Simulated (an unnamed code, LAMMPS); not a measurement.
# Free surface of ionic liquid triethylsulfonium formate with water at 340 K (81 atoms): cheaper and dearer calculations compared, part 4 of 4

One fixed geometry of free surface of ionic liquid triethylsulfonium formate with water at 340 K (81 atoms) is solved on a ladder of settings. A setting counts as converged where the r.m.s. difference of forces stays under 1 % of the r.m.s. force.

unnamed code; Kohn-Sham DFT, PBE+D4, PAW (set soft_2), plane waves.

The cell: 21 C, 3 S, 50 H and 7 O. The network of contacts between molecules at the start is that of the classical potential that made the cell. Beside vacuum, support functions can miss their usual error bounds without a warning. Sampling is at Γ alone, for a cell whose shortest periodic width is 9 Å.

So far. Step 11 (Functional PBEsol+D4): Forces differ from the reference by 127 meV/Å r.m.s., 13 % of their size; the gap by +0.023 eV. Step 12 (Other settings): Forces differ from the reference by 0.26 meV/Å r.m.s., 0.027 % of their size, well within a tolerance of 1 %.

### Step 15. Local order

Bonds and neighbours are counted at the geometry of the runs.

Normalised to the volume that the atoms fill. Pair distribution functions g(r), in bins of 0.2 Å:

```
r (Å)  total   H-H    H-C   H-O   H-S   C-C    C-O
 0.90   0.26  0.00   0.00  2.43  0.00  0.00   0.00
 1.10   4.97  0.00  15.55  0.00  0.00  0.00   0.00
 1.30   0.47  0.00   0.00  0.00  0.00  0.00  10.45
 1.50   0.49  0.00   0.00  0.00  0.00  7.33   0.00
 1.70   1.25  3.06   0.00  0.44  0.00  0.00   0.00
 1.90   0.78  0.86   0.20  0.94  0.00  0.00   0.00
 2.10   1.25  0.43   3.00  1.10  0.00  0.00   0.00
 2.30   0.78  1.05   0.62  0.41  1.44  0.00   0.00
 2.50   1.15  1.83   0.17  0.55  6.57  0.28   0.00
 2.70   1.01  0.66   0.89  1.27  1.84  2.02   0.00
 2.90   1.04  1.03   1.19  0.97  2.54  0.00   0.00
 3.10   0.74  0.71   0.59  1.32  1.99  0.58   0.27
 3.30   0.63  0.45   0.57  1.06  0.51  0.85   1.73
 3.50   0.74  0.90   0.65  0.96  0.44  0.31   1.12
 3.70   0.92  0.97   0.85  1.10  1.54  0.27   1.42
 3.90   1.03  1.31   0.79  1.24  0.55  0.72   1.44
 4.10   1.04  0.71   1.33  1.17  0.48  1.75   1.30
 4.30   0.97  0.87   1.21  1.00  0.43  0.60   1.65
 4.50   1.09  0.99   1.03  1.54  0.14  1.72   1.23
 4.70   0.96  1.03   0.82  1.10  0.12  1.43   1.61
 4.90   1.03  0.98   1.08  0.96  0.79  1.07   1.48
 5.10   0.98  1.02   1.11  0.62  0.72  1.06   0.96
 5.30   0.99  0.96   0.96  1.12  0.67  1.18   0.99
 5.50   0.98  0.92   0.99  1.10  0.98  1.16   0.64
 5.70   0.85  0.82   0.79  1.10  1.07  0.51   1.10
 5.90   0.86  0.88   0.73  0.96  0.93  0.74   1.34
 6.10   0.79  0.79   0.86  0.65  0.58  0.84   0.52
 6.30   0.80  0.84   0.72  0.82  1.16  0.79   0.62
```

Bonds by pair of elements; cutoffs follow the first minimum of g(r), held within bounds set by covalent radii, and pairs that aren't listed don't count as bonded:

```
pair A-B  cutoff (Å)  bonds  mean length (Å)  spread (Å)  shortest (Å)  B about A  A about B
     H-C        1.34     48             1.09       0.034          1.04       0.96       2.29
     H-O        1.21      2                1           0             1       0.04      0.286
     C-C        1.85      9             1.50        0.04          1.44      0.857      0.857
     C-O        1.68      6             1.25       0.012          1.23      0.286      0.857
     C-S        2.21      9             1.84       0.032          1.78      0.429          3
```

How many atoms have how many bonded neighbours:

```
element  mean   1  2  3   4
      C  3.86   0  0  3  18
      H     1  50  0  0   0
      O  1.14   6  1  0   0
      S     3   0  0  3   0
```

Bond angles (no mean is given where the spread exceeds 20°):

```
angle  count  mean (°)  spread (°)
C-C-H     45       110         4.5
H-C-H     36       108         4.4
H-C-S     18       111         3.5
C-C-S      9       110         3.4
C-S-C      9      93.2         2.5
```

Bond length by coordination (bonds to H left out):

```
element  coordination  atoms  mean bond length (Å)
      C             3      3                  1.25
      C             4     18                  1.62
      O             1      6                  1.25
```

By these cutoffs 86 % of C atoms have 4, all H atoms have 1, 86 % of O atoms have 1 and all S atoms have 3 bonded neighbours. The C-C-H angle averages 110° with a spread of 4°.

A closer look about S25, which bears the longest force: 13 atoms, nearest first, numbered in the order of the input, with positions taken from that point.

```
atom      x      y      z  distance (Å)  bonds  Löwdin charge (e)     Fx     Fy  Fz (eV/Å)
 S25   0.00   0.00   0.00          0.00      3               0.78   2.11  -2.87      -0.86
 C26  -1.40  -0.99  -0.48          1.78      4              -0.36   0.89  -1.59      -0.68
 C28   0.94  -0.37  -1.57          1.87      4              -0.32   1.24   1.86      -0.50
 C24   0.93  -1.39   0.86          1.88      4              -0.37  -0.70   0.49       3.13
 H36  -1.91  -1.34   0.37          2.36      1               0.24  -1.00  -0.29       2.04
 H35  -1.14  -1.93  -1.01          2.46      1               0.22   0.69   0.39       0.19
 H40   1.04  -1.44  -1.71          2.46      1               0.24  -0.68  -0.71      -0.07
 H41   0.46   0.14  -2.44          2.48      1               0.22   0.07  -0.30       0.66
 H33   0.92  -2.31   0.35          2.51      1               0.23  -0.67  -1.00      -1.55
 H34   1.96  -1.20   1.02          2.52      1               0.24   1.13   1.00      -0.27
 C27  -2.23  -0.16  -1.31          2.59      4              -0.46  -1.01   0.11      -2.55
 H38  -2.41   0.74  -0.82          2.65      1               0.19  -0.87   1.76       0.85
 H43   2.37   1.10  -0.81          2.73      1               0.19  -0.15   0.82      -0.16
```

The column of bonds counts only the pairs H-C within 1.34 Å, H-O within 1.21 Å, C-C within 1.85 Å, C-O within 1.68 Å, C-S within 2.21 Å; other neighbours, such as metal atoms beside each other in a compound, aren't counted, and periodic images can show an atom twice.

### Step 16. Results

| Property | Result |
| --- | --- |
| free energy per atom | -157.3606 eV/atom |
| r.m.s. force component | 0.9481 eV/Å |
| gap (highest filled to lowest empty level) | 1.733 eV |
| wall time of the 7 DFT runs | 3.4 min |

**Reading.** No finished run tests a higher cutoff or a denser k-mesh on its own, so convergence there is open. Of the numerical variants, scf.convergence.dr2_threshold = 0.0001, scf.occupations.method = "methfessel_paxton" and scf.occupations.width = 0.15 (0.027 %) and support functions low (0.69 %) stay within 1 % of the reference; cutoff 300 eV (7.7 %) lies over 1 %. Among the changes of functional, dispersion, potentials or spin set against this reference, functional PBEsol+D4 moves the forces most, by 127 meV/Å r.m.s. (13 %). At 81 atoms the run with support functions low takes roughly 8.6 times the time of plane waves (whose run also made extra analyses, so the like-for-like ratio is larger), in 16 SCF cycles against 10. Differences between support functions and plane waves include what basis error the plane-wave run still has.

Filled and empty levels are parted by 1.73 eV (at Γ alone); a semilocal functional tends to put such gaps too low. Counting bonds as in the table, 86 % of C atoms have 4, all H atoms have 1, 86 % of O atoms have 1 and all S atoms have 3 bonded neighbours.

Caveats: The force components of 0.95 eV/Å r.m.s. hold both thermal displacement and the mismatch between the potential that made the cell and DFT, above all in bond lengths inside molecules. The slab bears a dipole and has periodic images along its normal, so a spurious field crosses the vacuum.

Wall times in the study that this comes from, which may hold more runs than are used here (H50C21S3O7, 81 atoms), on shared hosts:

| program | run | level | k-mesh | cutoff | hardware | wall time |
| --- | --- | --- | --- | --- | --- | --- |
| unnamed code | SCF and DOS | PBE+D4 | 1×1×1 | 420 eV | 4 threads of Intel Xeon Platinum 8488C (Sapphire Rapids) | 9.2 s |
| unnamed code | SCF and DOS (altered settings) | PBE+D4 | 1×1×1 | 300 eV | 4 threads of Intel Xeon Platinum 8488C (Sapphire Rapids) | 5.7 s |
| unnamed code | SCF and DOS | PBE+D4 | 1×1×1 | 1380 eV | 4 threads of Intel Xeon Platinum 8488C (Sapphire Rapids) | 86 s |
| unnamed code | SCF and DOS | PBE+D3(BJ) | 1×1×1 | 420 eV | 4 threads of Intel Xeon Platinum 8488C (Sapphire Rapids) | 8.5 s |
| unnamed code | SCF and DOS | PBE+D4, low-accuracy support functions | 1×1×1 | 420 eV | 4 threads of Intel Xeon Platinum 8488C (Sapphire Rapids) | 79 s |
| unnamed code | SCF and DOS | PBEsol+D4 | 1×1×1 | 420 eV | 4 threads of Intel Xeon Platinum 8488C (Sapphire Rapids) | 8.6 s |
| unnamed code | SCF and DOS (altered settings) | PBE+D4 | 1×1×1 | 420 eV | 4 threads of Intel Xeon Platinum 8488C (Sapphire Rapids) | 8.7 s |

[Logs are printed without paths, hosts, clocks, repeated set-up lines and the standing remarks that a program may print on its own settings, such as how far it seeks lower states.]

[Hosts, paths, dates, database ids (printed as entryN), source tags and the programs' standing remarks are cut or masked in the printed files.]
